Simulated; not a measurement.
# Photoemission of amorphous Al2O3, part 2 of 3

Aim: make a small model of amorphous Al2O3 and see how disorder spreads its core levels and valence spectrum.

DFT, r2SCAN, plane-wave PAW, default files, scalar-relativistic.

So far. Step 5 (Dynamics at 300 K): Beyond half the shortest lattice vector, 3.8 Å, g(r) counts periodic images.

## Step 6: Relaxing the atoms

The quenched cell is relaxed to a local minimum.

Input file input.yaml:

```yaml
crystal:
  lattice:
    - [7.5882080952, 0.0, 0.0]
    - [0.0, 7.5882080952, 0.0]
    - [0.0, 0.0, 7.5882080952]
  atoms:
    - { symbol: Al, position: [0.5810320334, 0.7650290986, 0.7238609093] }
    - { symbol: Al, position: [0.1178541303, 0.2252846872, 0.8593084753] }
    - { symbol: Al, position: [0.0635003187, 0.8451902157, 0.7858541335] }
    - { symbol: Al, position: [0.4191905187, 0.2902438018, 0.1810162162] }
    - { symbol: Al, position: [0.1693121265, 0.3992973501, 0.4740867836] }
    - { symbol: Al, position: [0.5694044101, 0.9333606607, 0.3767883405] }
    - { symbol: Al, position: [0.1752067726, 0.5898837272, 0.068535443] }
    - { symbol: Al, position: [0.8966426812, 0.693352261, 0.470896374] }
[... 28 atom lines left out ...]
    - { symbol: O, position: [0.6876116435, 0.1214903671, 0.396942121] }
    - { symbol: O, position: [0.5278523594, 0.1412706134, 0.0380052354] }
    - { symbol: O, position: [0.2382350425, 0.0224733541, 0.8159164791] }
    - { symbol: O, position: [-0.14204073, 0.4635553604, 0.4592168454] }
kpoints:
  mp_grid: { grid: [2, 2, 2] }
scf:
  occupations: { method: fermi_dirac, width: 0.03 }
  n_extra_bands: 28
hamiltonian:
  xc: r2scan
  pseudopotentials: { kind: paw }
output:
  forces: true
relax:
  f_tol: 0.05
  max_steps: 60
```

On the command line:

```
dft run input.yaml --threads 8 --pin off --max-ram 40960MiB --backend cuda --events-out ev --progress --plain --runs-dir out
```

The job ended after 6.9 s (1 × NVIDIA GB200 with 8 threads of Arm Neoverse V2, shared host; peak memory 1.2 GiB; 21 s of CPU time).

Relaxation path:

```
step  energy less that of the first step (eV)  largest force component (eV/Å)
   1                                   0.0000                          3.8338
   3                                  -2.3623                          0.3524
   5                                  -2.6941                          0.9868
   7                                  -3.2196                          0.2764
   9                                  -3.5152                          0.3273
  11                                  -3.7827                          0.0594
  12                                  -3.7849                          0.0082
```

The atoms that moved most (Å):

```
atom      dx      dy      dz  length
 O21  -0.373   0.502  -0.702   0.940
 O37  -0.434   0.480  -0.231   0.687
Al11   0.569  -0.270   0.194   0.659
 O18   0.401  -0.483  -0.087   0.634
 O40   0.052   0.202   0.589   0.625
 O36   0.221  -0.363   0.435   0.608
 O26  -0.363   0.365  -0.323   0.607
 O34   0.483  -0.315  -0.156   0.597
```

This step gave:

| Item | Value |
| --- | --- |
| free energy | -22351.5822 eV |
| Fermi energy | 6.847 eV |
| gap by band count | 3.977 eV |

The relaxation ends 95 meV an atom lower, with a largest force component of 0.0082 eV/Å.

## Step 7: Valence states

First the ground state, then the DOS by atom and shell, which the cross sections turn into spectra.

Input file input.yaml:

```yaml
crystal:
  lattice:
    - [7.5882080952, 0.0, 0.0]
    - [0.0, 7.5882080952, 0.0]
    - [0.0, 0.0, 7.5882080952]
  atoms:
    - { symbol: Al, position: [0.6116019037, 0.77442717, 0.706277362] }
    - { symbol: Al, position: [0.0875749662, 0.2155026287, 0.8495023084] }
    - { symbol: Al, position: [0.0700725382, 0.814162725, 0.7825794684] }
    - { symbol: Al, position: [0.4313792187, 0.2623815722, 0.218335527] }
    - { symbol: Al, position: [0.1003171506, 0.4119388821, 0.4932104482] }
    - { symbol: Al, position: [0.6009123016, 0.9508946579, 0.3507132386] }
    - { symbol: Al, position: [0.2014569937, 0.5615736879, 0.1000387642] }
    - { symbol: Al, position: [0.9315287263, 0.7089968414, 0.453832336] }
[... 28 atom lines left out ...]
    - { symbol: O, position: [0.6304149109, 0.1847111611, 0.366540347] }
    - { symbol: O, position: [0.5333983176, 0.1243553828, 0.0356431048] }
    - { symbol: O, position: [0.1999978752, 0.0119624819, 0.8195490213] }
    - { symbol: O, position: [-0.1352377709, 0.4901181214, 0.5368854881] }
kpoints:
  mp_grid: { grid: [2, 2, 2] }
scf:
  occupations: { method: fermi_dirac, width: 0.03 }
  n_extra_bands: 28
hamiltonian:
  xc: r2scan
  pseudopotentials: { kind: paw }
output:
  forces: true
  stress: true
  efg: { contact_densities: true }
  dos:
    projected:
      site_lists:
        Al: [0, 1, 2, 3, 4, 5, 6, 7, 8, 9, 10, 11, 12, 13, 14, 15]
        O: [16, 17, 18, 19, 20, 21, 22, 23, 24, 25, 26, 27, 28, 29, 30, 31, 32, 33, 34, 35, 36, 37, 38, 39]
    de: 0.05
    e_range: [-30, 12]
    method: { smearing: { sigma: 0.15, scheme: gaussian } }
```

Elapsed: 3.9 s, on 1 × NVIDIA GB200 with 8 threads; peak memory 1.4 GiB.

A gap read on the k-mesh alone can miss the band edges.

Numbers from this step:

- pressure: -3.079 GPa
- gap on the k-mesh: 3.977 eV
- zero of energy: valence-band maximum
- share of occupied states in no projected shell: 0.008 of the occupied states in the window

The DOS has structure finer than the step of the table below, so its rows give means over 1 eV, whole bins alone (the curve runs from -22.1 to 10.4 eV). Peaks (eV: height): total -18.4: 25.8, -17.8: 26.2, -2.2: 30.3, 10.0: 16.7; O 2p -2.2: 27.9; Al 3p -18.4: 4.64, 7.4: 5.44, 8.0: 6.35, 10.0: 7.14; Al 3s -19.1: 1.52, -5.8: 2.24, 5.5: 1.18, 10.0: 3.69; O 2s -18.3: 20.2, -17.8: 21.9.

DOS against E, zero at the valence-band maximum; means over each step; values in states/eV/cell:

```
E (eV)   total     O 2p   Al 3p   Al 3s    O 2s
   -21  9.9e-4        0  9.3e-5  2.6e-4  6.2e-4
   -20    3.80   0.0381   0.687   0.642    2.42
   -19    15.8    0.120    3.05    1.27    11.3
   -18    23.8    0.108    3.65   0.524    19.5
   -17    4.62   0.0197   0.451  0.0662    4.06
   -16       0        0       0       0       0
   -15       0        0       0       0       0
   -14       0        0       0       0       0
   -13       0        0       0       0       0
   -12       0        0       0       0       0
   -11       0        0       0       0       0
   -10       0        0       0       0       0
    -9       0        0       0       0       0
    -8       0        0       0       0       0
    -7    3.82     2.88   0.242   0.606  0.0698
    -6    15.0     11.4    1.13    2.02   0.339
    -5    18.1     14.2    2.30    1.10   0.450
    -4    20.7     17.0    2.61   0.584   0.394
    -3    25.8     22.6    2.19   0.383   0.337
    -2    28.4     26.3    1.21   0.196   0.250
    -1    24.9     23.8   0.526  0.0801   0.139
     0    7.32     7.08  0.0919  0.0167  0.0397
     1       0        0       0       0       0
     2       0        0       0       0       0
     3       0        0       0  4.9e-6       0
     4   0.250  0.00420  0.0179   0.149  0.0677
     5    1.36    0.170   0.439   0.392   0.292
     6    3.24    0.486    1.22   0.744   0.598
     7    6.72    0.928    3.38    1.01   0.850
     8    10.9     1.36    5.54    1.79    1.12
     9    13.1     1.49    6.34    2.37    1.07
```

Sums over each group's atoms; a table of it gives point samples, which can step over narrow peaks. Table of DOS of the group by E, zero at the valence-band maximum; values in states/eV:

```
E (eV)  O: O 2p  Al: Al 3p  Al: Al 3s  O: O 2s
   -22        0          0          0        0
   -20   0.0586       1.03      0.977     3.48
   -18   0.0915       3.21      0.415     17.5
   -16        0          0          0        0
   -14        0          0          0        0
   -12        0          0          0        0
   -10        0          0          0        0
    -8        0          0          0        0
    -6     11.5       1.15       2.08    0.331
    -4     17.0       2.61      0.572    0.377
    -2     25.1       1.10      0.197    0.239
     0     6.46     0.0660     0.0117   0.0316
     2        0          0          0        0
     4   0.0127     0.0542      0.452    0.205
     6    0.473       1.17      0.706    0.557
     8     1.59       6.27       2.05     1.27
    10     1.97       6.90       3.58     1.01
```

Simulated valence spectra by photon energy, shown to 13 eV, since a deeper line would dwarf them at some energies; the 100 % can be that line's tail at the edge; this run's widths, added to any smearing of the DOS itself: Gaussian 0.45 eV, Lorentzian 0.1 eV plus 0.08 an eV of depth. Table of intensity by binding energy, zero at the valence-band maximum; values in % of the maximum within 13 eV:

```
binding energy (eV)  21.2 eV  100 eV  1486.7 eV  5414.7 eV  5950 eV
               -1.0     2.28    2.39       3.63       3.36     3.31
               -0.5     5.10    5.20       6.28       4.82     4.69
                0.0     29.4    29.3       28.0       15.7     14.9
                0.5     69.4    69.2       64.1       34.1     32.2
                1.0     93.0    92.7       86.3       46.2     43.6
                1.5    100.0   100.0       96.1       54.4     51.7
                2.0     97.9    98.3       98.6       59.9     57.3
                2.5     93.4    94.3       99.4       64.9     62.4
                3.0     84.8    86.1       96.9       69.0     66.9
                3.5     71.0    72.7       88.2       69.0     67.3
                4.0     64.1    66.1       86.5       73.0     71.6
                4.5     59.0    61.2       86.2       78.3     77.1
                5.0     52.6    54.9       86.0       87.4     86.7
                5.5     46.9    49.2       87.0       98.9     98.8
                6.0     39.3    41.3       77.8       93.8     94.0
                6.5     27.5    28.9       56.7       70.5     70.7
                7.0     13.6    14.4       29.7       37.1     37.2
                7.5     5.49    6.01       14.0       17.5     17.5
                8.0     2.96    3.40       9.45       12.0     12.0
                8.5     1.95    2.38       8.01       10.4     10.4
                9.0     1.42    1.87       7.57       10.0     10.0
                9.5     1.09    1.58       7.61       10.2     10.2
               10.0    0.875    1.41       7.96       10.8     10.8
               10.5    0.720    1.31       8.56       11.8     11.8
               11.0    0.604    1.28       9.43       13.1     13.1
               11.5        -    1.28       10.6       14.8     14.8
               12.0        -    1.34       12.1       17.0     17.0
               12.5        -    1.44       14.1       19.9     19.9
```

Maxima picked by a test of local sharpness, so broad peaks and shoulders can be missing; peaks within 0.45 eV of a curve's cut are left out. Valence peaks, by row:

```
photon energy (eV)  binding energy (eV)  height (% of the maximum within 13 eV)  main shell  its share (%)
              21.2                1.494                                     100        O 2p          99.88
               100                18.14                                   38.51        O 2s          95.09
               100                1.544                                     100        O 2p          98.54
              1487                18.14                                   498.8        O 2s          97.34
              1487                5.444                                   87.18        O 2p          43.41
              1487                2.294                                     100        O 2p          77.41
              5415                18.14                                   710.1        O 2s          97.11
              5415                5.644                                     100       Al 3s          55.87
              5415                3.094                                   69.16        O 2p           37.9
              5950                18.14                                   710.7        O 2s          97.07
              5950                5.644                                     100       Al 3s          57.22
```

Shapes are the site's partial DOS without matrix elements, which overweights lines from ligand s bands. The intensity by emission energy less the core level's binding energy, zero at the valence-band maximum; read off at these points; 7 of 9 lines; values in % of the unpolarised maximum:

```
emission energy less the core level's binding energy (eV)  Al K-beta  Al K-beta, E along x  Al K-beta, E along y  Al K-beta, E along z  Al L2,3    O K  O K, E along x
                                                    -22.0       9.09                  9.73                  8.55                  8.99     4.45  0.123           0.120
                                                    -21.0       18.0                  19.3                  16.8                  17.8     10.5  0.167           0.157
                                                    -20.0       40.6                  43.2                  38.1                  40.4     27.8  0.272           0.242
                                                    -19.0       75.3                  80.3                  69.8                  75.8     40.7  0.407           0.360
                                                    -18.5       84.8                  92.1                  78.9                  83.6     36.3  0.435           0.396
                                                    -18.4       85.2                  92.7                  79.5                  83.3     34.7  0.435           0.399
                                                    -18.3       84.9                  92.5                  79.7                  82.4     32.9  0.434           0.400
                                                    -18.0       80.4                  87.5                  77.4                  76.4     27.3  0.422           0.395
                                                    -17.0       42.1                  44.5                  42.6                  39.1     11.3  0.314           0.306
                                                    -16.0       17.4                  18.4                  17.3                  16.3     4.62  0.264           0.264
                                                    -15.0       9.06                  9.63                  8.95                  8.62     2.58  0.282           0.285
                                                    -14.0       5.73                  6.08                  5.62                  5.49     1.75  0.329           0.334
                                                    -13.0       4.15                  4.39                  4.06                  4.00     1.38  0.404           0.410
                                                    -12.0       3.37                  3.55                  3.30                  3.26     1.23  0.516           0.524
                                                    -11.0       3.08                  3.22                  3.03                  2.99     1.27  0.692           0.703
                                                    -10.0       3.21                  3.35                  3.17                  3.11     1.55  0.993            1.00
                                                     -9.0       3.96                  4.14                  3.95                  3.81     2.36   1.59            1.59
                                                     -8.0       6.37                  6.74                  6.44                  5.93     5.22   3.23            3.12
                                                     -7.0       17.7                  19.3                  18.5                  15.2     33.6   13.6            11.8
                                                     -6.0       46.5                  51.1                  45.3                  43.1     98.1   39.2            42.8
                                                     -5.0       84.1                  84.1                  79.9                  88.2     62.7   52.5            55.9
                                                     -4.4       99.5                  97.9                  95.1                   106     41.3   60.2            62.9
                                                     -4.3       99.9                  97.7                  96.0                   106     39.5   61.4            64.7
                                                     -4.0       97.9                  92.8                  96.7                   104     36.1   64.3            68.8
                                                     -3.0       86.1                  76.8                  93.3                  88.2     24.7   85.1            88.2
                                                     -2.0       53.4                  49.0                  57.1                  53.9     13.3   97.7             101
                                                     -1.0       27.2                  25.2                  28.7                  27.6     5.96   93.4            84.7
                                                      0.0       8.65                  7.53                  9.35                  9.07     1.66   29.7            16.0
                                                      1.0       3.12                  2.93                  3.24                  3.19    0.617   2.86            2.59
```

Sums over each group's atoms; left-over states aren't shared out by site. Site centres, by row:

```
group  element  shell  occupied states  centre of occupied part (eV)  centre up to the window's top (eV)
   Al       Al     3s            7.497                        -9.787                              0.3643
   Al       Al     3p            18.14                         -10.2                              0.3129
    O        O     2s            39.23                        -17.58                              -14.72
    O        O     2p            125.4                        -3.005                              -2.468
```

Window up to 10.4 eV. Shell moments, by row:

```
element  shell  occupied states an atom  centre of occupied part (eV)  rms width of occupied part (eV)  centre up to the window's top (eV)  rms width up to the window's top (eV)
     Al     3s                   0.4686                        -9.787                            6.629                              0.3643                                  10.14
     Al     3p                    1.134                         -10.2                            7.338                              0.3129                                  10.53
      O     2s                    1.635                        -17.58                            3.264                              -14.72                                  8.637
      O     2p                    5.227                        -3.005                            1.919                              -2.468                                  3.073
```

Recipe: projected DOS times atomic cross section and asymmetry factor (unpolarised light, 54.7° from the beam), occupied states only, Fermi edge at 77 K, a Lorentzian width of 0.1 eV growing by 0.08 eV per eV of binding energy, and a resolution of 0.45 eV. Curves are cut 10 eV under the photon energy, above any shell that the free atom's threshold puts out of reach, or at the lower edge of the window: 11.2 eV at 21.2 eV, 22.1 eV at 100 eV, 22.1 eV at 1486.7 eV, 22.1 eV at 5414.7 eV and 22.1 eV at 5950 eV. Matrix elements of the solid and inelastic losses aren't modelled, nor non-dipole terms, which matter above 3 keV.

How the area divides among the shells (%):

```
shell  21.2 eV  100 eV  1486.7 eV  5414.7 eV  5950 eV
Al 3s      0.2     0.8        5.5        8.8      9.0
Al 3p      0.2     1.5        1.5        0.7      0.7
 O 2s      0.0    21.4       76.3       85.3     85.5
 O 2p     99.6    76.3       16.8        5.2      4.8
```

The largest force component on a free atom is 0.008 eV/Å, so the atoms are at rest for these settings too.

(Part 2 of 3 ends here.)

[Logs are printed without paths, hosts, clocks, repeated set-up lines and the standing remarks that a program may print on its own settings, such as how far it seeks lower states.]

[Hosts, paths, dates, database ids (printed as entryN), source tags and the programs' standing remarks are cut or masked in the printed files.]

[Maps of the electrostatic potential energy from the program leave out the sawtooth potential of an applied field or a dipole correction, so their vacuum need not be flat; work functions include it.]
